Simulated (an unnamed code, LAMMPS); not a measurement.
# Charge trapping in glassy CaAl2Si2O8 (91 atoms), part 2 of 4

Aim: add and remove one electron in glassy CaAl2Si2O8 (91 atoms), with atoms held and relaxed, and read trapping energy and localisation.

unnamed code; Kohn-Sham DFT, PBE, PAW (set soft_2), plane waves.

The cell: 14 Al, 7 Ca, 56 O and 14 Si. The quench rate of 10 K/ps far exceeds what a furnace or splat quench reaches. The network of bonds at the start is that of the classical potential that made the cell. Only the Γ point is sampled, in a cell whose shortest periodic width is 11 Å.

So far. Step 2 (Single point at the start): The r.m.s. force at the start is 1.2 eV/Å. Step 3 (Relaxation): The relaxation converged after 12 steps, 6.28 eV below its start, with a largest force component of 0.024 eV/Å.

## 4. Single point at the relaxed geometry

One more single point at the end of the walk gives the fuller output and checks the residual forces.

input.yaml

```yaml
crystal:
  lattice:
    - [10.6093, 0.0, 0.0]
    - [0.0, 10.6093, 0.0]
    - [0.0, 0.0, 10.6093]
  atoms:
    - { symbol: Al, position: [0.8593, 0.97638, 0.85564] }
    - { symbol: Al, position: [0.92851, 0.76731, 0.35917] }
    - { symbol: Al, position: [0.0645, 0.1985, 0.77945] }
    - { symbol: Al, position: [0.84688, 0.2939, 0.13232] }
    - { symbol: Al, position: [0.13309, 0.30787, 0.04633] }
    - { symbol: Al, position: [0.29451, 0.01738, 0.85859] }
    [... 79 atom lines left out ...]
    - { symbol: Si, position: [0.26416, 0.79639, 0.03092] }
    - { symbol: Si, position: [0.91296, 0.21986, 0.51764] }
    - { symbol: Si, position: [0.20567, 0.76743, 0.43974] }
    - { symbol: Si, position: [0.40593, 0.37643, 0.58184] }
    - { symbol: Si, position: [0.54907, 0.35614, 0.83355] }
    - { symbol: Si, position: [0.53938, 0.57543, 0.43766] }
kpoints:
  mp_grid: { grid: [1, 1, 1] }
hamiltonian:
  xc: pbe
scf:
  occupations: { method: fixed }
output:
  forces: true
  stress: true
  populations: true
  dos:
    method: { smearing: { sigma: 0.08 } }
    de: 0.1
    projected: { site_lists: { Al: [Al], Ca: [Ca], O: [O], Si: [Si] } }
  eigenvalues: true
  write_density: true
  write_potential: true
  volumetric_format: npy
  elf: true
```

Started as:

```
> dft run input.yaml --threads 4 --pin off --max-ram 8192MiB --backend cpu --events-out ev --progress --plain --runs-dir out
```

Numbers of over 12 decimals in the logs are rounded to 6 here.

The program printed:

```text
[...]
Crystal: 91 atoms, lattice volume = 1194.154 Å³
Basis set: ecut = 420 eV, 23439 PW (Γ), exchange–correlation on 144×144×144 points (8 copies of the dense FFT grid, shifted against one another)
Bands: 343, of which v1, the nominal top of the filled ones, is band 252 counted from 1 (251 counted from 0)
Symmetry: 1 space group operations
[...]
k-points: 1
[...]
SCF iter   1: F=—  HF=-61041.178770 eV  |F-HF|=—  |Δ(HF+E_count)|=         —  Δρ=2.00e-3  dr2=6.41e-2  ethr=1.77e-3  ⟨swp⟩=7.0  Hψ=1480  notcnv=0  defer=89
[...]
SCF iter   9: F=-61041.156241 eV  HF=-61041.156241 eV  |F-HF|=1.65e-8  |Δ(HF+E_count)|=   6.68e-8  Δρ=1.37e-6  dr2=2.20e-8  ethr=1.98e-11  ⟨swp⟩=23.0  Hψ=3641  notcnv=0
SCF 1 converged in 9 iterations: F = -61041.156241 eV  dr2 = 2.20e-8
[...]
SCF converged after 9 iterations
Free energy (F): -61041.156241 eV
[...]
Internal energy: -61041.156241 eV  (E = F + TS)
E sigma→0 (E₀):  -61041.156241 eV
Fermi energy:    4.866604 eV
[...]
--- Forces (eV/Å), atoms counted from 1 ---
  atom   1  Al     0.01557203     0.00350767    -0.01159493
  atom   2  Al    -0.00726779    -0.00290942    -0.01030798
  atom   3  Al    -0.00039905    -0.01049996    -0.00936182
  atom   4  Al     0.00421813     0.00151940     0.00672801
  atom   5  Al    -0.00078686     0.00791801     0.00111007
  atom   6  Al    -0.01003818     0.00174480    -0.00093338
  atom   7  Al     0.00399351    -0.00485399    -0.01068272
  atom   8  Al    -0.00572321     0.00407542    -0.00369754
  atom   9  Al     0.01049218    -0.00369900    -0.00360549
  atom  10  Al    -0.00791789    -0.00521694     0.00798312
  atom  11  Al     0.01792619     0.01865633     0.00944143
  atom  12  Al     0.00548489    -0.00198952     0.00639146
  atom  13  Al    -0.00661325     0.00704083     0.00042276
  atom  14  Al    -0.00690791    -0.00875076    -0.00175689
[...]
atom  90  Si    -0.00672808     0.00211472     0.00753772
  atom  91  Si     0.00480438    -0.00701342    -0.01049127
  max |Σ_I F_I| component: 1.31e-4 eV/Å
--- Stress (GPa, compression-positive) ---
        2.438141       0.621700      -1.332256
        0.621694       2.032985       0.228720
       -1.332259       0.228718       1.742312
  P = ⅓ Tr σ = 2.0711 GPa (20.711 kbar)
--- Band table (eV) ---
[...]
--- Löwdin populations: 91 sites ---
  site symbol       q [e]
     0     Al      1.6730
     1     Al      1.6589
     2     Al      1.6934
[...]
90     Si      2.3291
  spilling = 0.012056 (of n_electrons = 504.000000)
```

Elapsed: 20 s, on 4 threads of Arm Neoverse V1, shared host; peak memory 1.4 GiB; 75 s of CPU time.

The run gave:

```yaml
free_energy: -61041.1562 eV
free_energy_per_atom: -670.7819 eV/atom
scf_cycles: 9
pressure: 2.071 GPa
r_m_s_force_component: 0.00675 eV/Å
longest_force: 0.02845 eV/Å
fermi_energy: 4.867 eV
spacing_of_highest_filled_and_lowest_empty_level: 3.245 eV
spilling_of_the_projection: 0.01206
```

Löwdin charges by element and coordination (they lack the spilled electrons, 0.067 e an atom on average):

```csv
element,coordination,atoms,mean charge (e),spread,least,most
Al,all,14,1.32,0.0364,1.26,1.38
Al,4,13,1.32,0.0375,1.26,1.38
Al,5,1,1.31,0,1.31,1.31
Ca,all,7,1.81,0.0189,1.77,1.83
Ca,5,2,1.82,0.0081,1.81,1.82
Ca,6,5,1.81,0.021,1.77,1.83
O,all,56,-0.872,0.0673,-1.08,-0.766
O,2,18,-0.83,0.0445,-0.944,-0.766
O,3,35,-0.885,0.0634,-1.08,-0.797
O,4,3,-0.975,0.052,-1.04,-0.912
Si,all,14,1.70,0.0367,1.62,1.76
```

Density of states as counts of states in windows of 1 eV (from the Fermi level), total and the larger projections:

```
from (eV)  to (eV)  total   O p
      -14      -10    0.0   0.0
      -10       -9    5.1   3.4
       -9       -8   13.7   9.4
       -8       -7   14.7  10.8
       -7       -6   28.0  21.4
       -6       -5   36.8  29.2
       -5       -4   46.4  39.0
       -4       -3   61.6  55.5
       -3       -2   70.6  66.1
       -2       -1   52.1  49.6
       -1        0    5.9   5.6
        0        1    1.2   1.1
        1        3    0.0   0.0
        3        4    2.0   0.0
        4        5    6.1   0.5
```

The curve was stored every 0.100 eV, coarse against its broadening of 0.08 eV, so these counts are rough.

With fixed occupations the program's Fermi level is the highest filled level; weight inside the gap is the broadening of levels at its edges.

Between -26 and -14 eV lie 154 more states.

The levels nearest the highest filled one (over half full), pooled over k-points and spins:

```csv
level less the highest filled one (eV),occupation
-1.20,2
-1.09,2
-1.02,2
-0.899,2
-0.450,2
0,2
3.25,0
4.73,0
4.87,0
4.93,0
5.05,0
5.07,0
```

Valence density in the ac plane at fractional y = 0.575, with atoms of Al and Ca and O and Si within 0.2 Å of it. It is the smooth field of the valence electrons, not physical close to the nuclei.

Ten steps, logarithmic in the rise over the least value, from '0' (0.0 e/Å³) to '9' (6.5 e/Å³), each cell a mean:
```
443224443200000233332222221234
443233321000001344433333311123
334565421000002456543344311122
125788631000012466532232211111
125899741000001344321111122211
124687532100000122110001244432
112344322222100000000002477753
112221113443210000000012589853
233432123554210000000002467643
245543223343211221100001234322
346643211221112332111111111111
244432110000123443334432111112
333333211000123323468864212444
543455532000123213579985335787
643467753101345533568874336899
543457653113578753345543235787
322234432224799853111111112444
100112234323688742000000011111
000001245432345421000000111000
000000134321112211110012343100
001111122210001234431125887520
112222333210001246642247999631
223334554310001246642136898621
333334555310000234432124665322
```
Columns run along a (10.6 Å), rows up along c (10.6 Å). Atoms in or near the plane, at fractional coordinates: Al at (0.21, 0.66), Ca at (0.84, 0.09), O at (0.94, 0.39), O at (0.15, 0.81), O at (0.47, 0.30), O at (0.69, 0.42), Si at (0.12, 0.96), Si at (0.54, 0.44).

ELF in the ac plane at fractional y = 0.575, with atoms of Al and Ca and O and Si within 0.2 Å of it. It is the smooth field of the valence electrons, not physical close to the nuclei.

Values, 13 rows by 16 columns, each cell a mean:
```
0.58 0.18 0.18 0.41 0.42 0.23 0.01 0.08 0.28 0.34 0.19 0.34 0.40 0.13 0.12 0.55
0.24 0.48 0.73 0.53 0.12 0.01 0.02 0.33 0.73 0.78 0.31 0.43 0.63 0.27 0.09 0.28
0.16 0.73 0.64 0.78 0.29 0.03 0.02 0.20 0.59 0.62 0.20 0.09 0.14 0.22 0.33 0.14
0.09 0.36 0.56 0.35 0.19 0.46 0.31 0.03 0.07 0.10 0.03 0.04 0.40 0.76 0.76 0.52
0.20 0.43 0.30 0.02 0.38 0.77 0.53 0.06 0.09 0.08 0.01 0.04 0.44 0.77 0.79 0.49
0.49 0.79 0.63 0.11 0.23 0.45 0.17 0.13 0.36 0.23 0.10 0.15 0.08 0.24 0.29 0.11
0.27 0.46 0.26 0.14 0.06 0.03 0.05 0.22 0.26 0.25 0.62 0.75 0.48 0.08 0.31 0.33
0.66 0.25 0.71 0.75 0.48 0.04 0.21 0.40 0.28 0.40 0.76 0.60 0.64 0.28 0.78 0.70
0.54 0.28 0.67 0.73 0.36 0.10 0.70 0.72 0.75 0.28 0.46 0.64 0.35 0.24 0.74 0.75
0.09 0.05 0.14 0.16 0.35 0.18 0.59 0.74 0.72 0.21 0.03 0.06 0.04 0.04 0.15 0.23
0.02 0.05 0.02 0.10 0.43 0.23 0.12 0.31 0.19 0.20 0.18 0.02 0.19 0.39 0.22 0.01
0.09 0.28 0.11 0.23 0.33 0.12 0.01 0.13 0.57 0.80 0.69 0.14 0.72 0.81 0.76 0.09
0.18 0.25 0.22 0.63 0.78 0.49 0.03 0.12 0.50 0.71 0.55 0.09 0.45 0.74 0.47 0.16
```
Columns run along a (10.6 Å), rows up along c (10.6 Å). Atoms in or near the plane, at fractional coordinates: Al at (0.21, 0.66), Ca at (0.84, 0.09), O at (0.94, 0.39), O at (0.15, 0.81), O at (0.47, 0.30), O at (0.69, 0.42), Si at (0.12, 0.96), Si at (0.54, 0.44).

The highest filled and lowest empty levels differ by 3.25 eV (at Γ alone); a semilocal functional tends to put such gaps too low. In a disordered cell it changes from sample to sample, and tail or defect levels can set it. Mean Löwdin charges: Al +1.32, Ca +1.81, O -0.87, Si +1.70 e (they miss 1.2 % of the electrons, so they add up to more than the cell's charge).

## 5. An extra electron, atoms held

The electron count changes by one with the atoms held: a vertical process, on a uniform background, with spin and a narrow Fermi–Dirac smearing. Its energy against the neutral cell hangs on the program's zero of potential.

input.yaml

```yaml
crystal:
  lattice:
    - [10.6093, 0.0, 0.0]
    - [0.0, 10.6093, 0.0]
    - [0.0, 0.0, 10.6093]
  atoms:
    [... the 91 atom lines of step 4 ...]
total_charge: -1
kpoints:
  mp_grid: { grid: [1, 1, 1] }
hamiltonian:
  xc: pbe
scf:
  occupations: { method: fermi_dirac, width: 0.01 }
  lower_state_search: "off"
output:
  forces: true
  stress: true
  populations: true
  dos:
    method: { smearing: { sigma: 0.08 } }
    de: 0.1
    projected: { site_lists: { Al: [Al], Ca: [Ca], O: [O], Si: [Si] } }
  eigenvalues: true
  write_density: true
  write_potential: true
  volumetric_format: npy
magnetization:
  spin_polarized: true
  initial_magnetization: 1
```

The program printed:

```text
[...]
Crystal: 91 atoms, lattice volume = 1194.154 Å³
Basis set: ecut = 420 eV, 23439 PW (Γ), exchange–correlation on 144×144×144 points (8 copies of the dense FFT grid, shifted against one another)
Bands: 344, of which v1, the nominal top of the filled ones, is band 253 counted from 1 (252 counted from 0)
Symmetry: 1 space group operations
[...]
k-points: 1
[...]
Starting moments: Σ|m| = 1 μB on 91 of 91 sites
[...]
SCF iter   1: F=—  HF=-61093.101798 eV  |F-HF|=—  |Δ(HF+E_count)|=         —  Δρ=5.08e-2 (↑5.08e-2 ↓4.96e-2)  dr2=1.88e2  dr2_m=2.50e-1  M=1.000 μB ∫|m|=1.043 μB  β_m=1.00  ethr=3.10e-3  ⟨swp⟩=9.0  Hψ=3580  notcnv=0  defer=116
[...]
spin=Collinear: Resta preconditioning applied to the charge; magnetization (m = ρ↑ − ρ↓) channel mixes plain (no charge-response kernel on spin).
SCF iter   2: F=—  HF=-61054.563618 eV  |F-HF|=—  |Δ(HF+E_count)|=         —  Δρ=2.80e-2 (↑2.80e-2 ↓2.77e-2)  dr2=7.30e1  dr2_m=9.09e-2  M=1.000 μB ∫|m|=1.054 μB  β_m=0.30  ethr=3.10e-3  ⟨swp⟩=3.0  Hψ=1319  notcnv=0  defer=170
[...]
SCF iter   7: F=—  HF=-61033.032715 eV  |F-HF|=—  |Δ(HF+E_count)|=   3.20e-2  Δρ=1.50e-3 (↑1.50e-3 ↓1.39e-3)  dr2=4.34e-2  dr2_m=1.42e-2  M=0.456 μB ∫|m|=0.483 μB  β_m=0.30  ethr=3.94e-5  ⟨swp⟩=5.0  Hψ=1061  notcnv=0  defer=170
[...]
spin-set hold released at iteration 7 (site moments contracting): the magnetisation degrees of freedom join the quasi-Newton model from the next iteration; the mixer history was flushed
SCF iter   8: F=—  HF=-61033.049152 eV  |F-HF|=—  |Δ(HF+E_count)|=   1.64e-2  Δρ=1.10e-3 (↑1.10e-3 ↓1.01e-3)  dr2=2.71e-2  dr2_m=7.27e-3  M=0.477 μB ∫|m|=0.501 μB  β_m=0.65  ethr=8.60e-6  ⟨swp⟩=4.0  Hψ=686  notcnv=0  defer=170
[...]
SCF iter  20: F=-61033.081372 eV  HF=-61033.081372 eV  |F-HF|=2.21e-9  |Δ(HF+E_count)|=   2.94e-8  Δρ=3.42e-7 (↑3.36e-7 ↓3.42e-7)  dr2=4.46e-9  dr2_m=1.08e-10  M=0.449 μB ∫|m|=0.466 μB  ethr=1.74e-12  ⟨swp⟩=5.0  Hψ=3741  notcnv=0
SCF 1 converged in 20 iterations: F = -61033.081372 eV  dr2 = 4.46e-9
[...]
SCF converged after 20 iterations
Magnetization: 0.4491 μB (252.7246 up, 252.2754 down)
Absolute magnetization: 0.4673 μB (∫|ρ↑−ρ↓|, with the PAW one-centre terms)
[...]
Per-site moments (μB) at R_I (Å): [(0.000614182, 0.720371), (0.000958017, 0.719057), (0.000896373, 0.712788), (0.000856713, 0.712023), (0.000626608, 0.694506), [...]
Free energy (F): -61033.081372 eV
[...]
Internal energy: -61033.069600 eV  (E = F + TS)
E sigma→0 (E₀):  -61033.075486 eV
Entropy (-TS):   -0.011772 eV (-0.129 meV/atom)
Fermi energy:    8.064424 eV
[...]
--- Forces (eV/Å), atoms counted from 1 ---
  atom   1  Al     0.04166510    -0.00582514    -0.05327280
  atom   2  Al    -0.04999011    -0.05511194     0.04897884
  atom   3  Al     0.01863131     0.00925516    -0.06727405
  atom   4  Al     0.00657282     0.00698180     0.05444319
  atom   5  Al    -0.00825247    -0.03937503     0.00909234
  atom   6  Al    -0.02446160     0.00988748    -0.00421177
  atom   7  Al    -0.00784071    -0.00853192     0.01159928
  atom   8  Al    -0.00731018    -0.03194172    -0.02770905
  atom   9  Al     0.01805706     0.04303488    -0.02739974
  atom  10  Al    -0.08257932     0.05222837     0.03879754
  atom  11  Al     0.10126338    -0.02430383    -0.07522599
  atom  12  Al    -0.06299221     0.05109119     0.03790751
  atom  13  Al    -0.00544526    -0.00668904     0.01038127
  atom  14  Al    -0.03146668    -0.01227110    -0.00130465
[...]
atom  90  Si     0.01002438     0.04702170     0.01418845
  atom  91  Si     0.04443185    -0.02863746    -0.02028587
  max |Σ_I F_I| component: 6.93e-5 eV/Å
--- Stress (GPa, compression-positive) ---
        2.598673       0.607172      -1.279022
        0.607167       2.253462       0.221202
       -1.279025       0.221200       1.981964
  P = ⅓ Tr σ = 2.2780 GPa (22.780 kbar)
--- Band table (eV) ---
[...]
--- Löwdin populations: 91 sites ---
  site symbol       q [e]    m [muB]
     0     Al      1.6875     0.0058
     1     Al      1.6798     0.0098
     2     Al      1.7102     0.0077
[...]
90     Si      2.3373     0.0030
  spilling = 0.012146 (of n_electrons = 505.000000)
```

Run time: 76 s. Hardware: 4 threads; peak memory 2.4 GiB.

An extra electron, atoms held: the energy stands 8.07 eV above that of the reference, with a moment of 0.45 μB. An odd electron should give 1 μB; this run ended with the carrier shared between both spins.

The levels nearest the highest filled one (over half full), pooled over k-points and spins:

```csv
level less the highest filled one (eV),occupation
-3.67,1
-3.22,1
-3.22,1
0,0.725
0.0193,0.275
1.49,0
1.52,0
1.63,0
```

Spin density in the ac plane at fractional y = 0.575, with atoms of Al and Ca and O and Si within 0.2 Å of it.

Ten even steps from '0' (-0.23 × 1e-3 e/Å³) to '9' (5.48 × 1e-3 e/Å³), each cell a mean:
```
000001000011111111111100011100
000001111111111110111000011100
000000011111110000000000011111
100241001111000000000000011222
100493001110000000011000011222
210021001110000000111110000012
211000011100000000111110002201
111110000000000001111110006500
110110000000000000111111001100
000000110000000000111111100000
000000111000000000011111111111
000001111111110000000001111110
011000011111111100000100110000
001000000111112100003730000131
001000000000000001001310000594
011100000000001001100001110121
111100000000015200111112211000
111111000000002100111112221111
111111100000000000111122221111
111111111111111000011111111111
111111111112211000001110010011
110000000111111000000100120011
100000000011111000000100000011
000000000011111100001110000000
```
Columns run along a (10.6 Å), rows up along c (10.6 Å). Atoms in or near the plane, at fractional coordinates: Al at (0.21, 0.66), Ca at (0.84, 0.09), O at (0.94, 0.39), O at (0.15, 0.81), O at (0.47, 0.30), O at (0.69, 0.42), Si at (0.12, 0.96), Si at (0.54, 0.44).

## 6. An extra electron, atoms relaxed

The atoms now respond to the charge; the energy gained comes from screening by the atoms, from trapping if the charge localises, and from any strain left in the reference.

input.yaml, the sections that differ from step 5:

```yaml
output:
  forces: true
relax:
  f_tol: 0.05
  max_steps: 90
# crystal, total_charge, kpoints, hamiltonian, scf, magnetization: as in step 5
```

The program printed:

```text
[...]
Crystal: 91 atoms, lattice volume = 1194.154 Å³
Basis set: ecut = 420 eV, 23439 PW (Γ), exchange–correlation on 144×144×144 points (8 copies of the dense FFT grid, shifted against one another)
Bands: 344, of which v1, the nominal top of the filled ones, is band 253 counted from 1 (252 counted from 0)
Symmetry: 1 space group operations
[...]
k-points: 1
[...]
Starting moments: Σ|m| = 1 μB on 91 of 91 sites
[...]
SCF iter   1: F=—  HF=-61093.101796 eV  |F-HF|=—  |Δ(HF+E_count)|=         —  Δρ=5.08e-2 (↑5.08e-2 ↓4.96e-2)  dr2=1.88e2  dr2_m=2.50e-1  M=1.000 μB ∫|m|=1.043 μB  β_m=1.00  ethr=3.10e-3  ⟨swp⟩=9.0  Hψ=3580  notcnv=0  defer=116
[...]
SCF iter   2: F=—  HF=-61054.563627 eV  |F-HF|=—  |Δ(HF+E_count)|=         —  Δρ=2.80e-2 (↑2.80e-2 ↓2.77e-2)  dr2=7.30e1  dr2_m=9.09e-2  M=1.000 μB ∫|m|=1.054 μB  β_m=0.30  ethr=3.10e-3  ⟨swp⟩=3.0  Hψ=1319  notcnv=0  defer=170
[...]
SCF iter   7: F=—  HF=-61033.032731 eV  |F-HF|=—  |Δ(HF+E_count)|=   3.20e-2  Δρ=1.50e-3 (↑1.50e-3 ↓1.39e-3)  dr2=4.34e-2  dr2_m=1.42e-2  M=0.456 μB ∫|m|=0.483 μB  β_m=0.30  ethr=3.94e-5  ⟨swp⟩=5.0  Hψ=1061  notcnv=0  defer=170
[...]
SCF iter   9: F=—  HF=-61033.079665 eV  |F-HF|=—  |Δ(HF+E_count)|=   2.82e-2  Δρ=1.62e-4 (↑1.52e-4 ↓1.62e-4)  dr2=1.85e-3  dr2_m=3.81e-5  M=0.530 μB ∫|m|=0.548 μB  β_m=0.76  ethr=5.37e-6  ⟨swp⟩=6.0  Hψ=1070  notcnv=0  defer=170
[...]
SCF iter  14: F=-61033.081366 eV  HF=-61033.081365 eV  |F-HF|=1.01e-6  |Δ(HF+E_count)|=   4.96e-6  Δρ=7.18e-6 (↑7.18e-6 ↓5.84e-6)  dr2=6.00e-7  dr2_m=3.28e-7  M=0.499 μB ∫|m|=0.519 μB  β_m=0.91  ethr=5.49e-10  ⟨swp⟩=1.0  Hψ=1643  notcnv=0
SCF iter  15: F=-61033.081368 eV  HF=-61033.081367 eV  |F-HF|=4.64e-7  |Δ(HF+E_count)|=   2.64e-6  Δρ=5.79e-6 (↑4.72e-6 ↓5.79e-6)  dr2=2.86e-7  dr2_m=2.19e-7  M=0.490 μB ∫|m|=0.509 μB  ethr=1.19e-10  ⟨swp⟩=1.0  Hψ=1718  notcnv=0
SCF 1 converged in 15 iterations: F = -61033.081368 eV  dr2 = 2.86e-7
[...]
relax step   1: F+E_penalty+E_count = -61033.08136780 eV  Δ(F+E_penalty+E_count) = +0.000e0 eV  max|allowed force component| = 1.015e-1 eV/Å  Δτ_max = 0.0000 Å  (15 SCF iters, dr2 threshold 6.25e-5 eV, accepted)
[...]
relax step   2: F+E_penalty+E_count = -61033.08755776 eV  Δ(F+E_penalty+E_count) = -6.190e-3 eV  max|allowed force component| = 5.473e-2 eV/Å  Δτ_max = 0.0110 Å  (12 SCF iters, accepted)
[...]
relax step   3: F+E_penalty+E_count = -61033.09028033 eV  Δ(F+E_penalty+E_count) = -2.723e-3 eV  max|allowed force component| = 2.766e-2 eV/Å  Δτ_max = 0.0091 Å  (11 SCF iters, accepted)
SCF converged after 11 iterations
Magnetization: 0.5288 μB (252.7644 up, 252.2356 down)
Absolute magnetization: 0.5508 μB (∫|ρ↑−ρ↓|, with the PAW one-centre terms)
[...]
Per-site moments (μB) at R_I (Å): [(0.000725987, 0.720899), (0.00120418, 0.720138), (0.00106259, 0.713359), (0.00100646, 0.712297), (0.0007376, 0.694944), [...]
Free energy (F): -61033.090280 eV
[...]
Internal energy: -61033.079361 eV  (E = F + TS)
E sigma→0 (E₀):  -61033.084821 eV
Entropy (-TS):   -0.010919 eV (-0.120 meV/atom)
Fermi energy:    8.047930 eV
[...]
Σ components = -61033.090280   (vs F -61033.090280, Δ=0.00e0)
--- Forces (eV/Å), atoms counted from 1 ---
  atom   1  Al     0.00459413     0.00271036    -0.01048136
  atom   2  Al    -0.00997722    -0.00141404    -0.00224524
  atom   3  Al    -0.00974599    -0.00263059    -0.00413142
  atom   4  Al     0.00132772    -0.00462347     0.01252668
[...]
atom  91  Si    -0.01726312     0.00029553     0.00482468
  max |Σ_I F_I| component: 1.06e-4 eV/Å
--- Relaxed structure (3 steps of the walk, 3 accepted, 0 SCFs on fresh bases) ---
  F+E_penalty+E_count = -61033.09028033 eV   max|allowed force component| = 2.766e-2 eV/Å
  atoms:
    - { symbol: Al, position: [0.859203, 0.976940, 0.855424] }
    - { symbol: Al, position: [0.928081, 0.766847, 0.359435] }
    - { symbol: Al, position: [0.064739, 0.198564, 0.779319] }
    - { symbol: Al, position: [0.846561, 0.293982, 0.132363] }
[...]
- { symbol: Si, position: [0.539114, 0.575474, 0.437778] }
```

It took 92 s on 4 threads; peak memory 2.3 GiB; 6 min of CPU time.

The relaxation converged after 3 steps, 0.00891 eV below its start, with a largest force component of 0.028 eV/Å.

An extra electron, atoms relaxed: the energy stands 8.07 eV above that of the reference, with a moment of 0.53 μB. An odd electron should give 1 μB; this run ended with the carrier shared between both spins.

[end of part 2 of 4]

[Logs are printed without paths, hosts, clocks, repeated set-up lines and the standing remarks that a program may print on its own settings, such as how far it seeks lower states.]

[Hosts, paths, dates, database ids (printed as entryN), source tags and the programs' standing remarks are cut or masked in the printed files.]
